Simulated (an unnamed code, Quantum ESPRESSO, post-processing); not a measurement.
# Charging honeycomb GaN, 2 layers, AB stacking, part 3 of 5

How does the Fermi level of honeycomb GaN, 2 layers, AB stacking move as charge is added against a counter-electrode?

Quantum ESPRESSO 7.5; plane-wave DFT, LDA, GBRV ultrasoft pseudopotentials; geometry by the unnamed code with PAW datasets.

So far. Step 3 (Ground state: charge -0.0268 e): Gauss's law asks for a slope of 180.95 q/A = -0.543 eV/Å in the gap; the run gives -0.543. Step 4 (Self-consistent run: charge -0.0134 e): The electrode's potential over the Fermi level goes from 1.234 to 2.692 eV, the far face's from 3.415 to 3.492 eV.

## (5) Self-consistent run

q2.in reads:

```
&control
  prefix = 'q2'
  outdir = './out'
  pseudo_dir = './pseudo'
  calculation = 'scf'
  tprnfor = .true.
/
&system
  ibrav = 0
  nat = 4
  ntyp = 2
  ecutwfc = 40
  ecutrho = 200
  occupations = 'smearing'
  smearing = 'fd'
  degauss = 0.004
  assume_isolated = 'esm'
  esm_bc = 'bc3'
  tot_charge = 0.0
/
&electrons
  conv_thr = 1e-08
  mixing_beta = 0.4
  electron_maxstep = 120
  mixing_mode = 'local-TF'
  startingpot = 'file'
/
ATOMIC_SPECIES
  N   14.0070  n_lda_v1.2.uspp.F.UPF
  Ga  69.7230  ga_lda_v1.4.uspp.F.UPF
CELL_PARAMETERS angstrom
  3.21154230724036 0.00000000000000 0.00000000000000
  -1.60577115362018 2.78127722339864 -0.00000000000000
  0.00000000000000 0.00000000000000 19.30000000000000
ATOMIC_POSITIONS crystal
  N   0.666666666667 0.333333333333 0.023657608637
  Ga  0.333333333333 0.666666666667 0.024335957646
  N   -0.000000000000 -0.000000000000 0.183596277374
  Ga  0.666666666667 0.333333333333 0.181690770637
K_POINTS automatic
  24 24 1 0 0 0
```

The run is started by

```
> cp -r out/q1.save out/q2.save
> OMP_NUM_THREADS=1 mpirun -n 4 pw.x -nk 4 -in q2.in > q2.out
```

The log of the run:

```text
[banner, memory and clock lines left out]
Program PWSCF v.7.5 starts
[...]
Message from routine setup:
[...]
number of electrons       =        48.00
     number of Kohn-Sham states=           29
     kinetic-energy cutoff     =      40.0000  Ry
     charge density cutoff     =     200.0000  Ry
[...]
number of k points=    61  Fermi-Dirac smearing, width (Ry)=  0.0040
[...]
Dense  grid:    55695 G-vectors     FFT dimensions: (  27,  27, 180)
[...]
The initial density is read from file :
[...]
negative rho (up, down):  3.890E-04 0.000E+00
     Starting wfcs are   32 randomized atomic wfcs
[...]
negative rho (up, down):  2.997E-04 0.000E+00
[...]
estimated scf accuracy    <       0.00209014 Ry
[...]
negative rho (up, down):  1.697E-04 0.000E+00
[...]
estimated scf accuracy    <       0.00143760 Ry
[...]
negative rho (up, down):  1.455E-04 0.000E+00
[...]
estimated scf accuracy    <       0.00039277 Ry
[...]
negative rho (up, down):  1.384E-04 0.000E+00
[...]
estimated scf accuracy    <       0.00016279 Ry
[...]
negative rho (up, down):  1.103E-04 0.000E+00
[...]
estimated scf accuracy    <       0.00009138 Ry
[...]
negative rho (up, down):  1.318E-04 0.000E+00
[...]
estimated scf accuracy    <       0.00001556 Ry
[...]
negative rho (up, down):  2.508E-04 0.000E+00
[...]
estimated scf accuracy    <       0.00000505 Ry
[...]
negative rho (up, down):  2.939E-04 0.000E+00
[...]
estimated scf accuracy    <       0.00000506 Ry
[...]
negative rho (up, down):  3.656E-04 0.000E+00
[...]
estimated scf accuracy    <       0.00000204 Ry
[...]
negative rho (up, down):  3.697E-04 0.000E+00
[...]
estimated scf accuracy    <       0.00000121 Ry
[...]
negative rho (up, down):  4.105E-04 0.000E+00
[...]
estimated scf accuracy    <       0.00000053 Ry
[...]
negative rho (up, down):  4.035E-04 0.000E+00
[...]
estimated scf accuracy    <       0.00000009 Ry
[...]
negative rho (up, down):  4.185E-04 0.000E+00
[...]
estimated scf accuracy    <       0.00000008 Ry
[...]
negative rho (up, down):  4.190E-04 0.000E+00
[...]
estimated scf accuracy    <       0.00000001 Ry
[...]
negative rho (up, down):  4.113E-04 0.000E+00
[...]
estimated scf accuracy    <       0.00000001 Ry
[...]
negative rho (up, down):  4.097E-04 0.000E+00
[...]
the Fermi energy is    -4.9355 ev
!    total energy              =    -870.29252605 Ry
     estimated scf accuracy    <          2.4E-09 Ry
     smearing contrib. (-TS)   =      -0.00000000 Ry
     internal energy E=F+TS    =    -870.29252605 Ry
[...]
one-electron contribution =  -23916.26738631 Ry
     hartree contribution      =   11953.78944956 Ry
     xc contribution           =    -106.16275643 Ry
     ewald contribution        =   11198.34816713 Ry
     convergence has been achieved in  16 iterations
     negative rho (up, down):  4.097E-04 0.000E+00
[...]
Total force =     0.004426     Total SCF correction =     0.000227
[...]
```

This step gave:

```
Fermi energy                                                   : -4.936 eV
vacuum line at the lower end of the cell, over the Fermi level : 4.307 eV
slope of the potential above                                   : 3.55e-5 eV/Å
vacuum line at the upper end of the cell, over the Fermi level : 4.936 eV
```

The run needed 16 iterations to bring the estimated error under 1e-08 Ry.

The electrode's potential over the Fermi level goes from 2.692 to 4.936 eV, the far face's from 3.492 to 4.307 eV. The neutral sheet has a gap, in which the smearing places the Fermi level.

## (6) SCF with pw.x: charge 0.0134 e

q3.in, as its differences from the input of step 5:

```diff
@@ -1,3 +1,3 @@
 &control
-  prefix = 'q2'
+  prefix = 'q3'
   outdir = './out'
@@ -18,3 +18,3 @@
   esm_bc = 'bc3'
-  tot_charge = 0.0
+  tot_charge = 0.0134
 /
```

The run is started by

```
> cp -r out/q2.save out/q3.save
> OMP_NUM_THREADS=1 mpirun -n 4 pw.x -nk 4 -in q3.in > q3.out
```

The log of the run:

```text
[banner, memory and clock lines left out]
Program PWSCF v.7.5 starts
[...]
Message from routine setup:
[...]
number of electrons       =        47.99
     number of Kohn-Sham states=           29
     kinetic-energy cutoff     =      40.0000  Ry
     charge density cutoff     =     200.0000  Ry
[...]
number of k points=    61  Fermi-Dirac smearing, width (Ry)=  0.0040
[...]
Dense  grid:    55695 G-vectors     FFT dimensions: (  27,  27, 180)
[...]
The initial density is read from file :
[...]
negative rho (up, down):  4.096E-04 0.000E+00
     Starting wfcs are   32 randomized atomic wfcs
[...]
negative rho (up, down):  3.228E-04 0.000E+00
[...]
estimated scf accuracy    <       0.00273612 Ry
[...]
negative rho (up, down):  2.072E-04 0.000E+00
[...]
estimated scf accuracy    <       0.00192821 Ry
[...]
negative rho (up, down):  1.877E-04 0.000E+00
[...]
estimated scf accuracy    <       0.00058837 Ry
[...]
negative rho (up, down):  1.732E-04 0.000E+00
[...]
estimated scf accuracy    <       0.00025474 Ry
[...]
negative rho (up, down):  1.314E-04 0.000E+00
[...]
estimated scf accuracy    <       0.00014261 Ry
[...]
negative rho (up, down):  1.376E-04 0.000E+00
[...]
estimated scf accuracy    <       0.00002018 Ry
[...]
negative rho (up, down):  2.655E-04 0.000E+00
[...]
estimated scf accuracy    <       0.00001092 Ry
[...]
negative rho (up, down):  2.986E-04 0.000E+00
[...]
estimated scf accuracy    <       0.00000762 Ry
[...]
negative rho (up, down):  3.437E-04 0.000E+00
[...]
estimated scf accuracy    <       0.00000360 Ry
[...]
negative rho (up, down):  3.375E-04 0.000E+00
[...]
estimated scf accuracy    <       0.00000053 Ry
[...]
negative rho (up, down):  3.718E-04 0.000E+00
[...]
estimated scf accuracy    <       0.00000033 Ry
[...]
negative rho (up, down):  4.204E-04 0.000E+00
[...]
estimated scf accuracy    <       0.00000011 Ry
[...]
negative rho (up, down):  4.214E-04 0.000E+00
[...]
estimated scf accuracy    <       0.00000007 Ry
[...]
negative rho (up, down):  4.241E-04 0.000E+00
[...]
estimated scf accuracy    <       0.00000004 Ry
[...]
negative rho (up, down):  4.216E-04 0.000E+00
[...]
estimated scf accuracy    <       0.00000001 Ry
[...]
negative rho (up, down):  4.176E-04 0.000E+00
[...]
the Fermi energy is    -7.0643 ev
!    total energy              =    -870.28627084 Ry
     estimated scf accuracy    <          2.3E-09 Ry
     smearing contrib. (-TS)   =      -0.00022565 Ry
     internal energy E=F+TS    =    -870.28604519 Ry
[...]
one-electron contribution =  -23911.58472173 Ry
     hartree contribution      =   11949.10553945 Ry
     xc contribution           =    -106.15503003 Ry
     ewald contribution        =   11198.34816713 Ry
     convergence has been achieved in  16 iterations
     negative rho (up, down):  4.176E-04 0.000E+00
[...]
Total force =     0.005386     Total SCF correction =     0.000371
[...]
```

Numbers from this step:

- Fermi energy: -7.064 eV
- vacuum line at the lower end of the cell, over the Fermi level: 5.101 eV
- slope of the potential above: 0.2718 eV/Å
- vacuum line at the upper end of the cell, over the Fermi level: 7.064 eV

The electrode's potential over the Fermi level goes from 4.936 to 7.064 eV, the far face's from 4.307 to 5.101 eV. The neutral sheet has a gap, in which the smearing places the Fermi level.

## (7) Ground state: charge 0.0268 e

q4.in, as its differences from the input of step 6:

```diff
@@ -1,3 +1,3 @@
 &control
-  prefix = 'q3'
+  prefix = 'q4'
   outdir = './out'
@@ -18,3 +18,3 @@
   esm_bc = 'bc3'
-  tot_charge = 0.0134
+  tot_charge = 0.0268
 /
```

The run is started by

```
> cp -r out/q3.save out/q4.save
> OMP_NUM_THREADS=1 mpirun -n 4 pw.x -nk 4 -in q4.in > q4.out
```

The log of the run:

```text
[banner, memory and clock lines left out]
Program PWSCF v.7.5 starts
[...]
Message from routine setup:
[...]
number of electrons       =        47.97
     number of Kohn-Sham states=           29
     kinetic-energy cutoff     =      40.0000  Ry
     charge density cutoff     =     200.0000  Ry
[...]
number of k points=    61  Fermi-Dirac smearing, width (Ry)=  0.0040
[...]
Dense  grid:    55695 G-vectors     FFT dimensions: (  27,  27, 180)
[...]
The initial density is read from file :
[...]
negative rho (up, down):  4.174E-04 0.000E+00
     Starting wfcs are   32 randomized atomic wfcs
[...]
negative rho (up, down):  3.486E-04 0.000E+00
[...]
estimated scf accuracy    <       0.00275682 Ry
[...]
negative rho (up, down):  3.008E-04 0.000E+00
[...]
estimated scf accuracy    <       0.00192595 Ry
[...]
negative rho (up, down):  2.435E-04 0.000E+00
[...]
estimated scf accuracy    <       0.00058500 Ry
[...]
negative rho (up, down):  1.841E-04 0.000E+00
[...]
estimated scf accuracy    <       0.00027118 Ry
[...]
negative rho (up, down):  1.158E-04 0.000E+00
[...]
estimated scf accuracy    <       0.00015324 Ry
[...]
negative rho (up, down):  1.311E-04 0.000E+00
[...]
estimated scf accuracy    <       0.00002077 Ry
[...]
negative rho (up, down):  2.928E-04 0.000E+00
[...]
estimated scf accuracy    <       0.00001240 Ry
[...]
negative rho (up, down):  3.355E-04 0.000E+00
[...]
estimated scf accuracy    <       0.00001060 Ry
[...]
negative rho (up, down):  3.610E-04 0.000E+00
[...]
estimated scf accuracy    <       0.00000574 Ry
[...]
negative rho (up, down):  3.631E-04 0.000E+00
[...]
estimated scf accuracy    <       0.00000098 Ry
[...]
negative rho (up, down):  3.618E-04 0.000E+00
[...]
estimated scf accuracy    <       0.00000048 Ry
[...]
negative rho (up, down):  4.189E-04 0.000E+00
[...]
estimated scf accuracy    <       0.00000015 Ry
[...]
negative rho (up, down):  4.236E-04 0.000E+00
[...]
estimated scf accuracy    <       0.00000015 Ry
[...]
negative rho (up, down):  4.261E-04 0.000E+00
[...]
estimated scf accuracy    <       0.00000007 Ry
[...]
negative rho (up, down):  4.243E-04 0.000E+00
[...]
estimated scf accuracy    <       0.00000002 Ry
[...]
negative rho (up, down):  4.246E-04 0.000E+00
[...]
the Fermi energy is    -8.4325 ev
!    total energy              =    -870.27863608 Ry
     estimated scf accuracy    <          4.6E-09 Ry
     smearing contrib. (-TS)   =      -0.00037712 Ry
     internal energy E=F+TS    =    -870.27825896 Ry
[...]
one-electron contribution =  -23906.86750544 Ry
     hartree contribution      =   11944.38820601 Ry
     xc contribution           =    -106.14712665 Ry
     ewald contribution        =   11198.34816713 Ry
     convergence has been achieved in  16 iterations
     negative rho (up, down):  4.246E-04 0.000E+00
[...]
Total force =     0.007034     Total SCF correction =     0.000653
[...]
```

Numbers from this step:

| Item | Value |
| --- | --- |
| Fermi energy | -8.432 eV |
| vacuum line at the lower end of the cell, over the Fermi level | 5.124 eV |
| slope of the potential above | 0.5436 eV/Å |
| vacuum line at the upper end of the cell, over the Fermi level | 8.433 eV |

The electrode's potential over the Fermi level goes from 7.064 to 8.433 eV, the far face's from 5.101 to 5.124 eV.

## (8) SCF with pw.x: charge 0.0535 e

q5.in, as its differences from the input of step 7:

```diff
@@ -1,3 +1,3 @@
 &control
-  prefix = 'q4'
+  prefix = 'q5'
   outdir = './out'
@@ -18,3 +18,3 @@
   esm_bc = 'bc3'
-  tot_charge = 0.0268
+  tot_charge = 0.0535
 /
```

The run is started by

```
> cp -r out/q4.save out/q5.save
> OMP_NUM_THREADS=1 mpirun -n 4 pw.x -nk 4 -in q5.in > q5.out
```

The log of the run:

```text
[banner, memory and clock lines left out]
Program PWSCF v.7.5 starts
[...]
Message from routine setup:
[...]
number of electrons       =        47.95
     number of Kohn-Sham states=           29
     kinetic-energy cutoff     =      40.0000  Ry
     charge density cutoff     =     200.0000  Ry
[...]
number of k points=    61  Fermi-Dirac smearing, width (Ry)=  0.0040
[...]
Dense  grid:    55695 G-vectors     FFT dimensions: (  27,  27, 180)
[...]
The initial density is read from file :
[...]
negative rho (up, down):  4.244E-04 0.000E+00
     Starting wfcs are   32 randomized atomic wfcs
[...]
negative rho (up, down):  3.288E-04 0.000E+00
[...]
estimated scf accuracy    <       0.01109942 Ry
[...]
negative rho (up, down):  4.083E-04 0.000E+00
[...]
estimated scf accuracy    <       0.00770089 Ry
[...]
negative rho (up, down):  3.638E-04 0.000E+00
[...]
estimated scf accuracy    <       0.00224284 Ry
[...]
negative rho (up, down):  2.244E-04 0.000E+00
[...]
estimated scf accuracy    <       0.00088770 Ry
[...]
negative rho (up, down):  8.987E-05 0.000E+00
[...]
estimated scf accuracy    <       0.00052974 Ry
[...]
negative rho (up, down):  7.669E-05 0.000E+00
[...]
estimated scf accuracy    <       0.00017704 Ry
[...]
negative rho (up, down):  9.303E-05 0.000E+00
[...]
estimated scf accuracy    <       0.00004659 Ry
[...]
negative rho (up, down):  1.346E-04 0.000E+00
[...]
estimated scf accuracy    <       0.00001481 Ry
[...]
negative rho (up, down):  2.045E-04 0.000E+00
[...]
estimated scf accuracy    <       0.00000531 Ry
[...]
negative rho (up, down):  2.489E-04 0.000E+00
[...]
estimated scf accuracy    <       0.00000172 Ry
[...]
negative rho (up, down):  3.272E-04 0.000E+00
[...]
estimated scf accuracy    <       0.00000086 Ry
[...]
negative rho (up, down):  3.786E-04 0.000E+00
[...]
estimated scf accuracy    <       0.00000118 Ry
[...]
negative rho (up, down):  4.161E-04 0.000E+00
[...]
estimated scf accuracy    <       0.00000017 Ry
[...]
negative rho (up, down):  4.188E-04 0.000E+00
[...]
estimated scf accuracy    <       0.00000004 Ry
[...]
negative rho (up, down):  4.281E-04 0.000E+00
[...]
estimated scf accuracy    <       0.00000004 Ry
[...]
negative rho (up, down):  4.363E-04 0.000E+00
[...]
the Fermi energy is   -11.1479 ev
!    total energy              =    -870.25942374 Ry
     estimated scf accuracy    <          5.9E-09 Ry
     smearing contrib. (-TS)   =      -0.00060610 Ry
     internal energy E=F+TS    =    -870.25881764 Ry
[...]
one-electron contribution =  -23897.39701760 Ry
     hartree contribution      =   11934.92120136 Ry
     xc contribution           =    -106.13116854 Ry
     ewald contribution        =   11198.34816713 Ry
     convergence has been achieved in  16 iterations
     negative rho (up, down):  4.363E-04 0.000E+00
[...]
Total force =     0.011608     Total SCF correction =     0.000629
[...]
```

Numbers from this step:

```
Fermi energy                                                   : -11.15 eV
vacuum line at the lower end of the cell, over the Fermi level : 5.140 eV
slope of the potential above                                   : 1.085 eV/Å
vacuum line at the upper end of the cell, over the Fermi level : 11.15 eV
```

The electrode's potential over the Fermi level goes from 8.433 to 11.148 eV, the far face's from 5.124 to 5.140 eV.

Gauss's law asks for a slope of 180.95 q/A = 1.084 eV/Å in the gap; the run gives 1.085.

Each curve counts from the Fermi level of its own run.

The runs together. Potential energy against z:

```
z (Å)  potential at -0.0268 e (eV)  potential at -0.0134 e (eV)  potential at 0 e (eV)  potential at 0.0134 e (eV)  potential at 0.0268 e (eV)  potential at 0.0535 e (eV)
   -9                         3.41                         3.49                   4.31                        5.10                        5.12                        5.14
   -8                         3.41                         3.49                   4.31                        5.10                        5.12                        5.14
   -7                         3.41                         3.49                   4.31                        5.10                        5.12                        5.14
   -6                         3.41                         3.49                   4.31                        5.10                        5.12                        5.14
   -5                         3.41                         3.49                   4.31                        5.10                        5.12                        5.14
   -4                         3.41                         3.49                   4.31                        5.10                        5.12                        5.14
   -3                         3.41                         3.49                   4.30                        5.10                        5.12                        5.14
   -2                         3.37                         3.45                   4.27                        5.06                        5.08                        5.10
   -1                         2.66                         2.75                   3.57                        4.37                        4.39                        4.40
    0                        -10.1                        -10.0                  -9.18                       -8.39                       -8.36                       -8.35
    1                        -7.99                        -7.89                  -7.05                       -6.26                       -6.23                       -6.22
    2                         2.31                         2.45                   3.33                        4.13                        4.16                        4.18
    3                        -8.10                        -7.92                  -6.99                       -6.19                       -6.16                       -6.14
    4                        -9.39                        -9.20                  -8.24                       -7.43                       -7.39                       -7.33
    5                         2.94                         3.22                   4.26                        5.17                        5.32                        5.59
    6                         3.15                         3.64                   4.90                        6.05                        6.43                        7.18
    7                         2.67                         3.41                   4.93                        6.34                        6.99                        8.27
    8                         2.13                         3.14                   4.94                        6.62                        7.54                        9.36
    9                         1.59                         2.87                   4.94                        6.89                        8.08                        10.4
```

## (9) Potential against charge, and the capacitance

Electrode's potential less the Fermi level against charge of the slab:

```
charge of the slab (1e13 e/cm²)  electrode's potential less the Fermi level (eV)
                          -3.00                                             1.23
                          -1.50                                             2.69
                           0.00                                             4.94
                           1.50                                             7.06
                           3.00                                             8.43
                           5.99                                             11.1
```

Slopes between neighbouring charges; a slope that includes zero charge spans the gap. The differential capacitance by charge of the slab:

```
charge of the slab (1e13 e/cm²)  differential capacitance (μF/cm²)
                          -2.25                               1.65
                          -0.75                               1.07
                           0.75                               1.13
                           2.25                               1.76
                           4.49                               1.76
```

(Part 3 of 5 ends here.)

[Logs are printed without paths, hosts, clocks, repeated set-up lines and the standing remarks that a program may print on its own settings, such as how far it seeks lower states.]

[Hosts, paths, dates, database ids (printed as entryN), source tags and the programs' standing remarks are cut or masked in the printed files.]

[Maps of the electrostatic potential energy from the unnamed code leave out the sawtooth potential of an applied field or a dipole correction, so their vacuum need not be flat; planar profiles and work functions include it.]
